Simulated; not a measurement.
# Effective band structure of Cd6SeS5 (S on 83 % of the Se sites, one arrangement)

Aim: the bands of Cd6SeS5 (S on 83 % of the Se sites, one arrangement) unfolded onto the small cell's zone, to see what the second element does to them. Spin–orbit coupling is left out of the bands unless a step names it.

Calculated with an electronic-structure code; DFT, LDA, plane-wave PAW, default files, scalar-relativistic.

Report form: the programs' logs are mostly left out.

The structure was built from a prototype and need not be the compound's stable phase.

## 1. Starting point

It takes space group C2/m (No. 12, monoclinic). Conventional cell: a = 6.781 Å, b = 11.745 Å, c = 6.781 Å, α = 90.00°, β = 109.47°, γ = 90.00°. Cd has 5 S at 2.77 Å and 1 Se at 2.77 Å nearest. S has 6 Cd at 2.77 Å nearest. Nearest to Se lie 6 Cd at 2.77 Å. S has 6 Cd at 2.77 Å nearest. It derives from CdSe. How the cell was made: substitutional alloy; site: Se; solute: S; fraction 0.8333; sites picked by the rule 'layered', which a small cell need not show; lattice typed at the start. Farther neighbours and most contacts between anions are not listed.

## 2. Relaxation

Atoms near a foreign or missing neighbour move off the ideal sites, so they are relaxed first.

input.yaml reads:

```yaml
crystal:
  lattice:
    - [2.76833325, -2.76833325, -5.5366665]
    - [2.76833325, 5.5366665, 2.76833325]
    - [2.76833325, -2.76833325, 5.5366665]
  atoms:
    - { symbol: Cd, position: [0.6666666667, 0.3333333333, 0.0] }
    - { symbol: Cd, position: [0.5, 0.0, 0.5] }
    - { symbol: Cd, position: [0.8333333333, 0.6666666667, 0.5] }
    - { symbol: Cd, position: [0.0, 0.0, 0.0] }
    - { symbol: Cd, position: [0.3333333333, 0.6666666667, 0.0] }
    - { symbol: Cd, position: [0.1666666667, 0.3333333333, 0.5] }
    - { symbol: S, position: [0.75, 0.0, 0.25] }
    - { symbol: S, position: [0.5833333333, 0.6666666667, 0.75] }
    - { symbol: Se, position: [0.9166666667, 0.3333333333, 0.75] }
    - { symbol: S, position: [0.0833333333, 0.6666666667, 0.25] }
    - { symbol: S, position: [0.4166666667, 0.3333333333, 0.25] }
    - { symbol: S, position: [0.25, 0.0, 0.75] }
kpoints:
  mp_grid: { grid: [6, 6, 6] }
scf:
  occupations: { method: fermi_dirac, width: 0.05 }
  n_extra_bands: 14
hamiltonian:
  xc: lda
  pseudopotentials: { kind: paw }
output:
  forces: true
relax:
  f_tol: 0.04
  max_steps: 40
```

The run is started by

```bash
$ dft run input.yaml --threads 8 --pin off --max-ram 12288MiB --backend cpu --events-out ev --progress --plain --runs-dir out
```

Elapsed: 12 s, on 8 threads of AMD EPYC 9B45 (Zen 5), shared host; peak memory 2 GiB.

Step by step:

```
step  energy less that of the first step (eV)  largest force component (eV/Å)
   1                                   0.0000                          0.3100
   2                                  -0.0210                          0.1893
   3                                  -0.0548                          0.0288
   4                                  -0.0548                          0.0288
```

Forces are held to the 4 operations that the run works with; a distortion that breaks them can't arise in this run.

The atoms that moved most (Å):

```
atom      dx      dy      dz  length
 Cd5   0.060   0.015  -0.016   0.063
 Cd4  -0.015  -0.060  -0.016   0.063
 Cd2  -0.060  -0.015   0.016   0.063
 Cd3   0.015   0.060   0.016   0.063
 Cd1  -0.017   0.017   0.058   0.063
 Cd6   0.017  -0.017  -0.058   0.063
```

This step gave:

| Item | Value |
| --- | --- |
| free energy | -58444.0745 eV |
| energy at zero smearing | -58444.0708 eV |
| smearing term TS | 0.007245 eV |
| Fermi energy | 9.469 eV |
| symmetry operations | 4 |

The relaxation ends 4.6 meV an atom lower, with a largest force component of 0.029 eV/Å.

## 3. Unfolding onto the small cell

The supercell folds the bands of 6 small cells together. Projecting each state on the small cell's wave vectors undoes that and gives the initial-state part of what angle-resolved photoemission maps, without matrix elements.

input.yaml reads:

```yaml
crystal:
  lattice:
    - [2.76833325, -2.76833325, -5.5366665]
    - [2.76833325, 5.5366665, 2.76833325]
    - [2.76833325, -2.76833325, 5.5366665]
  atoms:
    - { symbol: Cd, position: [0.6583759068, 0.3333333333, 0.0021776529] }
    - { symbol: Cd, position: [0.4900180565, -0.0089466011, 0.4973588273] }
    - { symbol: Cd, position: [0.8322979909, 0.6756132677, 0.4973588273] }
    - { symbol: Cd, position: [0.0010353424, -0.0089466011, 0.0026411727] }
    - { symbol: Cd, position: [0.3433152768, 0.6756132677, 0.0026411727] }
    - { symbol: Cd, position: [0.1749574266, 0.3333333333, 0.4978223471] }
    - { symbol: S, position: [0.7497630807, -0.0004738386, 0.25] }
    - { symbol: S, position: [0.5830189008, 0.6660378016, 0.75] }
    - { symbol: Se, position: [0.9166666667, 0.3333333333, 0.75] }
    - { symbol: S, position: [0.0835702526, 0.6671405053, 0.25] }
    - { symbol: S, position: [0.4166666667, 0.3333333333, 0.25] }
    - { symbol: S, position: [0.2503144325, 0.0006288651, 0.75] }
kpoints:
  mp_grid: { grid: [6, 6, 6] }
scf:
  occupations: { method: fermi_dirac, width: 0.05 }
  n_extra_bands: 14
hamiltonian:
  xc: lda
  pseudopotentials: { kind: paw }
output:
  forces: true
  stress: true
  efg: { contact_densities: true }
  dos:
    projected: true
    de: 0.05
    e_range: [-30, 12]
    method: { smearing: { sigma: 0.1, scheme: gaussian } }
  eigenstates:
    kpoints:
      - [0.0, 0.0, 0.0]
      - [-0.05, 0.1, -0.05]
      - [-0.1, 0.2, -0.1]
      - [-0.15, 0.3, -0.15]
      - [-0.2, 0.4, -0.2]
      - [-0.25, 0.5, -0.25]
      # [... 33 more points ...]
      - [-0.375, 0.125, -0.375]
      - [-0.4375, 0.0625, -0.4375]
    e_range: [-9.0, 4.0]
    unfold: { supercell_matrix: [[-2, 0, 1], [1, 0, 1], [0, 2, -1]] }
```

Run time: 8.8 s. Hardware: 8 threads; peak memory 2 GiB; 63 s of CPU time.

This step gave:

* pressure: -6.359 GPa
* zero of energy: Fermi level
* share of occupied states in no projected shell: 0.0105 of the occupied states in the window
* DOS at the Fermi level: 0.5698 states/eV/cell

A(k,E), total over k along the path and E. Zero: Fermi level.

Values in eV⁻¹, 12 rows by 16 columns, each cell a mean:
```
0.0 0.4 0.0 0.0 0.0 0.0 0.6 0.4 0.0 0.0 0.4 0.9 0.6 0.8 0.5 0.0
0.1 0.5 0.4 0.0 0.0 0.4 0.2 0.0 0.4 0.1 0.4 0.1 0.0 0.0 0.4 0.0
0.5 0.1 0.4 0.0 0.3 0.5 0.0 0.0 0.5 0.5 0.2 0.0 0.0 0.0 0.1 0.3
0.5 0.1 0.1 0.8 0.6 0.0 0.3 0.7 0.2 0.5 0.3 1.3 1.0 0.0 0.0 0.6
2.3 1.4 0.2 0.1 0.1 0.3 0.6 0.4 1.8 2.3 1.5 0.5 0.8 0.5 0.0 0.1
0.4 0.9 1.7 1.7 1.1 0.6 0.2 0.7 0.5 0.3 0.2 0.0 0.1 0.8 0.1 1.1
0.0 0.5 0.6 0.2 0.8 0.4 0.8 0.4 0.3 0.0 0.4 0.0 0.0 0.6 2.0 0.7
0.0 0.0 0.4 0.9 0.9 1.5 0.9 0.6 0.0 0.0 0.3 0.3 0.1 0.6 0.7 0.9
0.0 0.0 0.0 0.1 0.1 0.1 0.1 0.0 0.0 0.0 0.0 0.6 0.9 0.4 0.1 0.1
0.1 0.1 0.1 0.1 0.1 0.1 0.1 0.1 0.1 0.1 0.1 0.1 0.1 0.1 0.1 0.1
1.0 1.2 2.1 2.9 2.7 2.3 1.8 1.4 1.0 1.0 1.1 1.5 1.6 1.9 2.2 2.7
3.6 3.4 2.4 1.6 1.8 2.2 2.7 3.1 3.5 3.6 3.4 3.1 2.9 2.7 2.4 1.8
```
Columns: k along the path (Å⁻¹) from 0 to 5.09 (not evenly spaced); rows upwards: E (eV) from -8.7 to 3.7.

Peaks of A(k,E) at the labelled points: for each region the eleven nearest the zero at most, each over 6 % of that point's highest, and the highest may be left out; weight and spread sum the levels within three half widths or 0.3 eV, so near peaks share levels. Peaks of the spectral function:

```
point  weight on  E (eV)  A (1/eV)  weight near the peak  rms spread of levels (eV)
    Γ      total   -7.82      18.8                  4.93                      0.035
    Γ      total   -0.88     9.722                 2.933                      0.063
    Γ      total     0.3     3.957                 0.987                          0
    X      total   -7.96     4.821                 2.119                      0.122
    X      total    -7.7     6.164                 4.036                      0.166
    X      total   -7.56     8.624                 2.955                      0.078
    X      total   -6.94     3.894                 0.939                          0
    X      total   -4.38     3.839                 0.967                       0.01
    X      total   -2.28      7.79                 1.978                      0.013
    X      total   -0.28     3.945                 0.993                      0.011
    U      total    -7.9      8.15                 3.149                       0.11
    U      total   -7.68     6.781                 3.974                      0.136
    U      total    -7.2     4.059                  0.97                       0.04
    U      total   -3.74     6.992                 1.965                      0.043
    U      total   -1.56     3.868                 0.974                      0.013
    U      total    1.64     3.901                 0.981                          0
    K      total    -7.9     8.246                 3.165                       0.11
    K      total   -7.68     6.607                 3.971                      0.137
    K      total    -7.2     3.971                 0.971                      0.044
    K      total   -3.76     7.313                 1.972                      0.022
    K      total   -1.56     3.841                  0.97                      0.008
    K      total    1.64     3.895                 0.983                          0
    L      total   -8.08     10.31                 3.004                      0.053
    L      total   -7.62     8.046                 2.136                      0.067
    L      total   -5.06     3.892                 0.982                          0
    L      total   -0.16     7.598                 1.932                      0.006
    L      total       3     2.315                 1.007                      0.086
    L      total    3.14     2.567                 0.992                      0.074
    W      total   -7.82     9.154                 4.043                      0.144
    W      total   -7.56     4.936                 3.037                      0.126
    W      total    -7.1     3.968                 0.954                      0.026
    W      total   -3.34     8.177                 2.944                      0.107
    W      total   -3.12     4.771                 2.954                      0.109
    W      total    2.98     3.659                 0.975                      0.042
```

The DOS has structure finer than the step of the table below, so its rows give means over 0.5 eV, whole bins alone (the curve runs from -14.6 to 5.78 eV). Peaks (eV: height): total -11.93: 27.3, -7.92: 118; Cd 4d -7.92: 112; S 3p -4.12: 7.25, -2.23: 6.85, -1.82: 9.43, -1.32: 7.44; S 3s -11.93: 22.7; Cd 5s -4.12: 2.84, 2.77: 2.43, 3.08: 3.44, 3.48: 2.72.

* holds the states left over by the projection beside any projected weight of its own. DOS against E, zero at the Fermi level; means over each step; 7 of 8 lines; values in states/eV/cell:

```
E (eV)    total    Cd 4d     S 3p    S 3s   Cd 5s    Se 4p    Se 4s
 -13.5        0        0        0       0       0        0        0
 -13.0    0.520  0.00167  0.00149   0.226   0.160   3.2e-4    0.130
 -12.5     4.29   0.0847   0.0264    1.61   0.815  0.00477     1.74
 -12.0     17.5     1.28   0.0480    13.6   0.921   0.0183     1.59
 -11.5     1.67    0.129  0.00239    1.48  0.0245   8.5e-4   0.0235
 -11.0        0        0        0       0       0        0        0
 -10.5        0        0        0       0       0        0        0
 -10.0        0        0        0       0       0        0        0
  -9.5        0        0        0       0       0        0        0
  -9.0        0        0        0       0       0        0        0
  -8.5    0.181    0.168  0.00954  1.5e-4  6.9e-4  0.00226   3.9e-5
  -8.0     68.0     64.9     2.21   0.135   0.291    0.401   0.0268
  -7.5     48.3     47.0    0.465   0.528  0.0603   0.0945   0.0916
  -7.0     3.55     3.04   0.0613   0.357  0.0156   0.0134   0.0514
  -6.5  0.00354  0.00299   1.4e-5  4.3e-4  3.4e-5   3.3e-6   6.5e-5
  -6.0        0        0        0       0       0        0        0
  -5.5  0.00268   3.3e-4  0.00120       0  9.3e-4   2.1e-4        0
  -5.0     2.14    0.206     1.01  0.0198   0.715    0.176  0.00317
  -4.5     7.01    0.462     3.62   0.172    2.06    0.605   0.0265
  -4.0     9.89    0.496     5.50   0.381    2.18     1.12   0.0589
  -3.5     4.06    0.171     2.32   0.236   0.767    0.440   0.0419
  -3.0     4.93    0.159     3.22   0.159   0.608    0.586   0.0271
  -2.5     7.00    0.208     5.03  0.0963   0.446    0.902   0.0166
  -2.0     9.19    0.283     6.97  0.0532   0.287     1.16   0.0100
  -1.5     8.72    0.321     6.68  0.0391   0.162     1.12  0.00683
  -1.0     9.26    0.370     6.98  0.0281  0.0874     1.45  0.00435
  -0.5     8.02    0.416     5.73  0.0172  0.0676     1.59  0.00276
   0.0     2.08    0.107     1.28  0.0126   0.220    0.422  0.00215
   0.5    0.656  0.00114   0.0855  0.0246   0.474   0.0242  0.00433
   1.0     1.26  0.00323    0.231  0.0551   0.783   0.0561  0.00934
   1.5     1.61  0.00606    0.344  0.0614   0.929   0.0767   0.0106
   2.0     2.66   0.0127    0.618  0.0999    1.39    0.134   0.0175
   2.5     3.52   0.0223    0.895   0.115    1.72    0.178   0.0208
   3.0     6.01   0.0393     1.46   0.178    2.65    0.322   0.0295
   3.5     5.87   0.0251     1.08   0.142    2.01    0.262   0.0227
   4.0     2.19  0.00690    0.319  0.0307   0.559   0.0743  0.00509
   4.5     3.60  0.00736    0.386  0.0202   0.603   0.0827  0.00321
   5.0     4.58  0.00564    0.291  0.0174   0.357   0.0593  0.00264
   5.5     5.53  0.00539    0.228  0.0149   0.226   0.0383  0.00256
```

This run's widths, added to any smearing of the DOS itself: Gaussian 0.3 eV, Lorentzian 0.05 eV. Intensity against binding energy, zero at the Fermi level; values in % of the maximum within 13 eV:

```
binding energy (eV)  21.2 eV   60 eV  1486.7 eV  8047.8 eV
                 -1   0.0558  0.0130     0.0164     0.0224
                  0     1.93   0.247      0.377      0.557
                  1     9.59    1.14       1.70       2.41
                  2     8.77    1.02       1.53       2.34
                  3     4.42   0.570      0.950       2.10
                  4     7.95    1.24       2.09       5.34
                  5     1.64   0.428      0.602       1.47
                  6    0.219   0.190      0.195      0.214
                  7     4.42    4.46       4.59       5.03
                  8     76.6    75.8       75.9       76.0
                  9    0.409   0.404      0.408      0.423
                 10    0.116   0.116      0.123      0.150
                 11        -  0.0694      0.100      0.210
                 12        -    2.75       7.58       24.9
                 13        -  0.0622      0.226       1.02
                 14        -  0.0176     0.0257     0.0590
```

Maxima picked by a test of local sharpness, so broad peaks and shoulders can be missing; peaks within 0.45 eV of a curve's cut are left out. Valence peaks, by row:

```
photon energy (eV)  binding energy (eV)  height (% of the maximum within 13 eV)  main shell  its share (%)
              21.2                 7.85                                     100       Cd 4d          97.08
              21.2                  4.1                                   8.597        S 3p          66.99
              21.2                  1.8                                   9.671        S 3p          72.34
                60                  7.8                                     100       Cd 4d          99.77
              1487                 11.9                                   8.291        S 3s          72.15
              1487                  7.8                                     100       Cd 4d          99.51
              8048                11.95                                   26.32        S 3s          74.17
              8048                  7.8                                     100       Cd 4d          98.76
              8048                 4.15                                   5.884       Cd 5s          52.64
```

(Part 1 of 3 ends here.)

[Logs are printed without paths, hosts, clocks, repeated set-up lines and the standing remarks that a program may print on its own settings, such as how far it seeks lower states.]

[Hosts, paths, dates, database ids (printed as entryN), source tags and the programs' standing remarks are cut or masked in the printed files.]

[Maps of the electrostatic potential energy from the program leave out the sawtooth potential of an applied field or a dipole correction, so their vacuum need not be flat; work functions include it.]
